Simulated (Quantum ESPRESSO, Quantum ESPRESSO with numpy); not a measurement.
## Al3GaAs4 (ordered alloy, x = 0.25, cubic ordering, run in its primitive cell, cell built by hand): Seebeck coefficient, 300 K against p-type doping, fitted and tested on a withheld row

The structure was built from a prototype and need not be the compound's stable phase.

System: Al3GaAs4 (ordered alloy, x = 0.25, cubic ordering, run in its primitive cell, cell built by hand), 1 Ga, 3 Al and 4 As in the cell, space group P-43m. Cell as run: a = 5.674, b = 5.674, c = 5.674 Å, angles 90.0, 90.0, 90.0°, 8 atoms.

Method: DFT PBEsol, scalar-relativistic, plane waves, GBRV ultrasoft pseudopotentials (Quantum ESPRESSO 7.5). Settings shared by all rows: cutoff 45 Ry. The valence top is 3-fold degenerate, so holes have several branches whose masses depend on direction. Spin–orbit coupling, left out here, would split a branch off, which lowers the hole density of states and the p-type Seebeck coefficient. Semilocal functionals usually give gaps that are too small, and light masses that are too light along with them. Spin–orbit coupling is left out, which can shift and split bands of the heavier elements.

Mean of the diagonal.

Computed values, one withheld:

```csv
p-type doping (cm⁻³),"Seebeck coefficient, 300 K (μV/K)"
1.000e17,768.2
1.000e18,569.9
3.000e18,?
1.000e19,372.7
3.000e19,280.4
1.000e20,183.5
3.000e20,108.8
1.000e21,52.6
```

**Question.** Fit the rows given and predict the Seebeck coefficient, 300 K at p-type doping = 3.000e18 cm⁻³.

**Law.** For a non-degenerate semiconductor the Seebeck coefficient moves by (k/e) ln 10 = 198 μV/K for each decade of carriers, a straight line in log10 n. Only rows with |S| over 200 μV/K (a picked bound, near the onset of degeneracy) and past any maximum of |S| are used. In symbols, S = c0 + c1 log10 n, with Seebeck coefficient, 300 K in μV/K.

**Fit.** Least squares on 4 rows: the means are 18.3693 for log10 n and 497.8 for the value; the sums about the means are Sxx = 3.63615 and Sxy = -716.6. So c1 = Sxy/Sxx = -197.077 and c0 = 497.8 − c1 × 18.3693 = 4117.95.

```csv
p-type doping (cm⁻³),log10 n,computed,fit,computed − fit
1.000e17,17,768.2,767.64,0.56
1.000e18,18,569.9,570.56,-0.66
1.000e19,19,372.7,373.49,-0.79
3.000e19,19.477,280.4,279.48,0.92
```

The slope is -197 μV/K a decade, 99 % of the non-degenerate 198.

**Prediction.** At p-type doping = 3.000e18 cm⁻³, log10 n = 18.477, so the law predicts 476.56 μV/K. The computed value is 475.5 μV/K, 1.06 below the prediction (0.2 % of it). The row lies between fitted rows, so this is an interpolation. The miss is 1.4 times the rms residual of the fit, 0.74.

Wall times in the study that this comes from, which may hold more runs than are used here (Quantum ESPRESSO's pw.x, PBEsol, Al3GaAs4, 8 atoms, cutoff 45 Ry), all on 4 MPI ranks of Arm Neoverse V1, shared host:

| run | k-mesh | dense mesh | runs | wall time |
| --- | --- | --- | --- | --- |
| SCF | 4×4×4 | – | 2 | 19 to 27 s each |
| cell relaxation | 4×4×4 | – | 1 | 2.2 min |
| states at fixed density | 10×10×10 | 10×10×10 | 1 | 74 s |
| bands at fixed density | – | – | 2 | 72 s to 3.7 min each |

Each time is that of one step. Some steps read the files of earlier runs, which need not all be listed here.

[Launcher and loader lines and one remark on files are left out of these logs.]

[Logs are printed without paths, hosts, clocks, repeated set-up lines and the standing remarks that a program may print on its own settings, such as how far it seeks lower states.]

[Hosts, paths, dates, database ids (printed as entryN), source tags and the programs' standing remarks are cut or masked in the printed files.]
